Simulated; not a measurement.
# Ca on Zr(0001): change of the work function, part 4 of 5

Wanted: Δφ(θ) for Ca/Zr(0001), starting from the hcp site.

Plane-wave DFT, PBE, built-in PAW (the session's first sound run).

So far, work function, upper face (eV): step 2 (the clean slab) 4.17; step 3 (adsorbate added, k-mesh 4×4×1, coverage 0.111 ML) 2.94; step 4 (the covered slab, k-mesh 6×6×1, coverage 0.25 ML) 2.24; step 6 (the slab at 0.25 ML, atoms frozen) 2.25.

## Step 7: The substrate of the 0.25 ML cell alone

System of this step: Ca/Zr(0001), substrate alone, atoms held. The cell holds 16 atoms: 16 Zr. Cell: a = 6.460 Å, b = 6.460 Å, c = 28.859 Å, α = 90.0°, β = 90.0°, γ = 60.0°. Vacuum lies along c.

The second part, atoms unmoved.

The input, input.yaml:

```yaml
crystal:
  lattice:
    - [6.46, 0.0, 0.0]
    - [3.23, 5.5945241084, 0.0]
    - [0.0, 0.0, 28.8591507499]
  atoms:
    - { symbol: Zr, position: [0.3333333333, 0.3333333333, 0.3118594888] }
    - { symbol: Zr, position: [0.0, 0.0, 0.401006083] }
    - { symbol: Zr, position: [0.3333333333, 0.3333333333, 0.4895861784] }
    - { symbol: Zr, position: [0.0, 0.0, 0.5854056141] }
    - { symbol: Zr, position: [0.3333333333, 0.8333333333, 0.3118594888] }
    - { symbol: Zr, position: [0.0, 0.5, 0.401006083] }
    - { symbol: Zr, position: [0.3276787935, 0.8361606033, 0.4938690436] }
    - { symbol: Zr, position: [0.0084030979, 0.4957984511, 0.5775498095] }
    - { symbol: Zr, position: [0.8333333333, 0.3333333333, 0.3118594888] }
    - { symbol: Zr, position: [0.5, 0.0, 0.401006083] }
    - { symbol: Zr, position: [0.8361606033, 0.3276787935, 0.4938690436] }
    - { symbol: Zr, position: [0.4957984511, 0.0084030979, 0.5775498095] }
    - { symbol: Zr, position: [0.8333333333, 0.8333333333, 0.3118594888] }
    - { symbol: Zr, position: [0.5, 0.5, 0.401006083] }
    - { symbol: Zr, position: [0.8361606033, 0.8361606033, 0.4938690436] }
    - { symbol: Zr, position: [0.4957984511, 0.4957984511, 0.5775498095] }
kpoints:
  mp_grid: { grid: [6, 6, 1] }
hamiltonian:
  xc: pbe
scf:
  occupations: { method: fermi_dirac, width: 0.1 }
  convergence: { dr2_threshold: 1.0e-08 }
efield:
  axis: 3
  dipole_correction: true
  ramp_position: 0.97
  ramp_width: 0.06
output:
  write_potential: true
  write_density: true
  volumetric_format: npy
```

Command:

```console
dft run input.yaml --threads 4 --pin off --max-ram 12288MiB --backend cpu --events-out ev --progress --plain --runs-dir out
```

Numbers of over 12 decimals in the logs are rounded to 6 here.

The log of the run:

```text
[...]
Crystal: 16 atoms, lattice volume = 1042.988 Å³
Basis set: ecut = 420 eV, 20365 PW (Γ)
Bands: 116, of which v1, the nominal top of the filled ones, is band 96 counted from 1 (95 counted from 0)
Symmetry: 6 space group operations
[...]
k-points: 7 of 36 (time reversal used)
[...]
SCF iter   1: F=—  HF=-66934.312502 eV  |F-HF|=—  |Δ(HF+E_count)|=         —  Δρ=4.19e-3  dr2=1.92e0  ethr=1.77e-3  p=0.013 e·Å  D=2.33e-3 V/Å  ΔV_dip=-0.07 eV  dr2_dipole=7.39e-2  V_vac-E_F(+/−)=4.06/4.12 eV  ⟨swp⟩=9.6  Hψ=3806  notcnv=0
[...]
SCF iter   9: F=-66934.274201 eV  HF=-66934.274201 eV  |F-HF|=1.89e-9  |Δ(HF+E_count)|=   5.00e-8  Δρ=4.26e-7  dr2=6.16e-9  ethr=5.21e-12  p=0.010 e·Å  D=1.70e-3 V/Å  ΔV_dip=-0.05 eV  dr2_dipole=6.85e-13  V_vac-E_F(+/−)=4.13/4.18 eV  ⟨swp⟩=28.0  Hψ=2540  notcnv=0
SCF 1 converged in 9 iterations: F = -66934.274201 eV  dr2 = 6.16e-9
[...]
SCF converged after 9 iterations
Free energy (F): -66934.274201 eV
[...]
Internal energy: -66933.369957 eV  (E = F + TS)
E sigma→0 (E₀):  -66933.822079 eV
Entropy (-TS):   -0.904244 eV (-56.515 meV/atom)
Fermi energy:    2.429073 eV
Dipole field:    D = 0.001697 V/Å  (p = 0.009783 e·Å, saw-weighted, corrected)
Work function:   Φ+ = 4.1314 eV   Φ− = 4.1804 eV
[...]
--- Band table (eV; the first three rows and the last of 7) ---
  k-point 0: bands = [... 92 lower, 2.5024, 2.5024, 2.9423, 3.0857, 3.1499, 3.1499, 3.1637, 3.2184, ... 16 higher]
  k-point 1: bands = [... 92 lower, 2.4808, 2.5020, 2.7510, 2.8253, 2.9018, 2.9148, 2.9735, 3.0662, ... 16 higher]
  k-point 2: bands = [... 92 lower, 2.3110, 2.3252, 2.4581, 2.4724, 2.4789, 2.5600, 2.5968, 2.7105, ... 16 higher]
  k-point 6: bands = [... 92 lower, 1.9462, 1.9630, 1.9738, 1.9808, 1.9978, 2.0842, 2.4717, 2.4866, ... 16 higher]
```

Wall time 32 s (4 threads of Arm Neoverse V2, shared host); peak memory 2.7 GiB; 2.1 min of CPU time.

This step gave:

- energy at zero smearing: -66933.8221 eV
- work function, upper face: 4.131 eV
- work function, lower face: 4.180 eV
- dipole along the normal: 0.009783 e·Å
- step between the vacuum levels: -0.04898 eV

The work function of the upper face is 4.13 eV.

## Step 8: The adsorbate layer of the 0.25 ML cell alone

System of this step: Ca/Zr(0001), adsorbate layer alone, atoms held. The cell holds 1 atom: 1 Ca. Its edges and angles: a = 6.460 Å, b = 6.460 Å, c = 28.859 Å, α = 90.0°, β = 90.0°, γ = 60.0°. Vacuum lies along c.

The third part; a free layer of atoms may carry a moment, so spin is on.

input.yaml, the sections that differ from step 7:

```yaml
crystal:
  lattice:
    - [6.46, 0.0, 0.0]
    - [3.23, 5.5945241084, 0.0]
    - [0.0, 0.0, 28.8591507499]
  atoms:
    - { symbol: Ca, position: [0.3333333333, 0.3333333333, 0.6734901142], spin: 1.0 }
magnetization:
  spin_polarized: true
# kpoints, hamiltonian, scf, efield, output: as in step 7
```

The log of the run:

```text
[...]
Crystal: 1 atoms, lattice volume = 1042.988 Å³
Basis set: ecut = 420 eV, 20365 PW (Γ)
Bands: 10, of which v1, the nominal top of the filled ones, is band 5 counted from 1 (4 counted from 0)
Symmetry: 12 space group operations
k-points: 7 of 36
[...]
Starting moments: Σ|m| = 1 μB on 1 of 1 site
[...]
SCF iter   1: F=—  HF=-1814.831235 eV  |F-HF|=—  |Δ(HF+E_count)|=         —  Δρ=7.25e-3 (↑7.25e-3 ↓7.08e-3)  dr2=4.96e-3  dr2_m=4.91e-1  M=0.006 μB ∫|m|=0.040 μB  β_m=0.30  ethr=5.51e-5  p=-0.000 e·Å  D=-7.86e-9 V/Å  ΔV_dip=0.00 eV  dr2_dipole=5.67e-12  V_vac-E_F(+/−)=2.97/2.97 eV  ⟨swp⟩=3.0  Hψ=2127  notcnv=0
[...]
spin=Collinear: Resta preconditioning applied to the charge; magnetization (m = ρ↑ − ρ↓) channel mixes plain (no charge-response kernel on spin).
SCF iter   2: F=—  HF=-1814.933230 eV  |F-HF|=—  |Δ(HF+E_count)|=   1.02e-1  Δρ=5.13e-3 (↑5.13e-3 ↓5.04e-3)  dr2=2.83e-3  dr2_m=2.47e-1  M=0.003 μB ∫|m|=0.029 μB  β_m=0.30  ethr=4.96e-5  p=0.000 e·Å  D=3.45e-7 V/Å  ΔV_dip=-0.00 eV  dr2_dipole=2.38e-12  V_vac-E_F(+/−)=2.96/2.96 eV  ⟨swp⟩=2.2  Hψ=243  notcnv=0  κ⁻¹=1.0e0(r=1)
[...]
SCF iter   6: F=—  HF=-1815.028916 eV  |F-HF|=—  |Δ(HF+E_count)|=   6.21e-3  Δρ=1.29e-3 (↑1.29e-3 ↓1.29e-3)  dr2=1.02e-7  dr2_m=1.58e-2  M=0.001 μB ∫|m|=0.009 μB  β_m=0.30  ethr=4.40e-8  p=0.000 e·Å  D=8.73e-7 V/Å  ΔV_dip=-0.00 eV  dr2_dipole=1.69e-13  V_vac-E_F(+/−)=2.98/2.98 eV  ⟨swp⟩=3.6  Hψ=361  notcnv=0
[...]
spin-set hold released at iteration 6 (site moments contracting): the magnetisation degrees of freedom join the quasi-Newton model from the next iteration; the mixer history was flushed
SCF iter   7: F=—  HF=-1815.032055 eV  |F-HF|=—  |Δ(HF+E_count)|=   3.14e-3  Δρ=9.12e-4 (↑9.12e-4 ↓9.12e-4)  dr2=5.90e-8  dr2_m=7.95e-3  M=0.001 μB ∫|m|=0.007 μB  β_m=0.30  ethr=1.02e-9  p=0.000 e·Å  D=8.30e-7 V/Å  ΔV_dip=-0.00 eV  dr2_dipole=2.96e-15  V_vac-E_F(+/−)=2.98/2.98 eV  ⟨swp⟩=5.6  Hψ=536  notcnv=0  κ⁻¹=1.0e0(r=1)
density mixer auto → broyden: gapped, with many states about μ (density of states about μ 0.87 of a free-electron gas's, 40 screened modes)
SCF iter   8: F=—  HF=-1815.035176 eV  |F-HF|=—  |Δ(HF+E_count)|=   3.12e-3  Δρ=1.38e-5 (↑1.36e-5 ↓1.38e-5)  dr2=5.23e-9  dr2_m=1.80e-6  M=-0.000 μB ∫|m|=0.002 μB  β_m=0.31  ethr=1.00e-10  p=0.000 e·Å  D=8.08e-7 V/Å  ΔV_dip=-0.00 eV  dr2_dipole=1.32e-14  V_vac-E_F(+/−)=2.98/2.98 eV  ⟨swp⟩=5.2  Hψ=975  notcnv=0  κ⁻¹=3.9e-6(r=2)
[...]
SCF iter  13: F=-1815.035181 eV  HF=-1815.035181 eV  |F-HF|=1.34e-10  |Δ(HF+E_count)|=  3.14e-10  Δρ=2.45e-8 (↑2.45e-8 ↓2.03e-8)  dr2=4.08e-12  dr2_m=4.40e-12  M=0.000 μB ∫|m|=0.000 μB  ethr=1.00e-12  p=0.000 e·Å  D=8.20e-7 V/Å  ΔV_dip=-0.00 eV  dr2_dipole=3.23e-17  V_vac-E_F(+/−)=2.98/2.98 eV  ⟨swp⟩=2.0  Hψ=266  notcnv=0
SCF 1 converged in 13 iterations: F = -1815.035181 eV  dr2 = 4.08e-12
[...]
the search or the solves at the SCF's close seem to have found levels that the self-consistency loop had missed (the run counts 1). By its estimate they hold 8.65e-7 electrons. The energies and the density leave them out; if the run goes on with those levels, later outputs use occupations computed again with them
WARN: the starting moments were not kept: the SCF closed with an absolute magnetisation of 6.4e-6 μB, where they sum to 1 μB in size (1 site). That is at most 0.1 of that sum. Measured as dr2_m measures the in/out step, that magnetisation stands 8.8e-13 eV from none, at or under the dr2_threshold of 1.0e-8 eV: it is no larger than a step whose dr2_m would equal this threshold. The system may hold no moment; this SCF  [...]
[...]
this state was not tested for a lower state beside it, because the mixer in use, unlike msr1, does not test its closes by its own steps (another_mixer; see scf.mixing.algorithm and scf.lower_state_search)
SCF converged after 13 iterations
Magnetization: 0.0000 μB (5.0000 up, 5.0000 down)
Absolute magnetization: 0.0000 μB (∫|ρ↑−ρ↓|, with the PAW one-centre terms)
[...]
Per-site moments (μB) at R_I (Å): [(-4.3503507023324796e-7, 2.664750)]
Free energy (F): -1815.035181 eV
[...]
Internal energy: -1815.032571 eV  (E = F + TS)
E sigma→0 (E₀):  -1815.033876 eV
Entropy (-TS):   -0.002610 eV (-2.610 meV/atom)
Fermi energy:    -2.566540 eV
Dipole field:    D = 0.000001 V/Å  (p = 0.000005 e·Å, saw-weighted, corrected)
Work function:   Φ+ = 2.9754 eV   Φ− = 2.9755 eV
[...]
--- Band table (eV; the first three rows and the last of 14) ---
[...]
```

Wall time 7.4 s (4 threads); peak memory 1 GiB.

This step gave:

- energy at zero smearing: -1815.0339 eV
- dipole along the normal: 4.71e-6 e·Å

At this spacing and smearing the free layer keeps no moment.

## Step 9: Density difference at 0.25 ML

This step: plane-wave DFT, PBE, built-in PAW; density difference on adsorption.

The densities of the parts are taken from that of the whole and averaged over planes; the first moment of what is left gives the step in the potential.

Numbers from this step:

```yaml
largest_charge_moved: 0.006592 e/Å²
potential_step_from_the_moved_charge: -1.891 eV
```

Planar mean, whole system less its parts. Electron density difference against z:

```tsv
z (Å)	electron density difference (e/Å³)
5	6.8e-7
6	4.3e-6
7	4.3e-6
8	-1.9e-5
9	-1.6e-5
10	2.3e-4
11	-6.6e-5
12	3.6e-5
13	2.5e-4
14	2.4e-4
15	-4.9e-4
16	-0.00111
17	-0.00513
18	0.00985
19	0.00226
20	-9.2e-4
21	-0.00401
22	-9.2e-4
23	-1.0e-4
24	-4.1e-6
25	1.4e-6
26	5.3e-7
```

Planar mean, whole system less its parts. Table of electrons moved below z by z:

```tsv
z (Å)	electrons moved below z (e/Å²)
5	3.4e-7
6	2.7e-6
7	9.0e-6
8	-6.7e-6
9	-3.3e-5
10	-1.5e-5
11	8.6e-5
12	-1.6e-4
13	5.1e-5
14	2.6e-4
15	1.9e-4
16	-1.0e-3
17	-0.00303
18	-0.00105
19	0.00633
20	0.00623
21	0.00244
22	3.6e-4
23	2.7e-5
24	-1.9e-6
25	-1.2e-6
26	-3.1e-7
```

(Part 4 of 5 ends here.)

[Logs are printed without paths, hosts, clocks, repeated set-up lines and the standing remarks that a program may print on its own settings, such as how far it seeks lower states.]

[Hosts, paths, dates, database ids (printed as entryN), source tags and the programs' standing remarks are cut or masked in the printed files.]

[Maps of the electrostatic potential energy from the program leave out the sawtooth potential of an applied field or a dipole correction, so their vacuum need not be flat; planar profiles and work functions include it.]
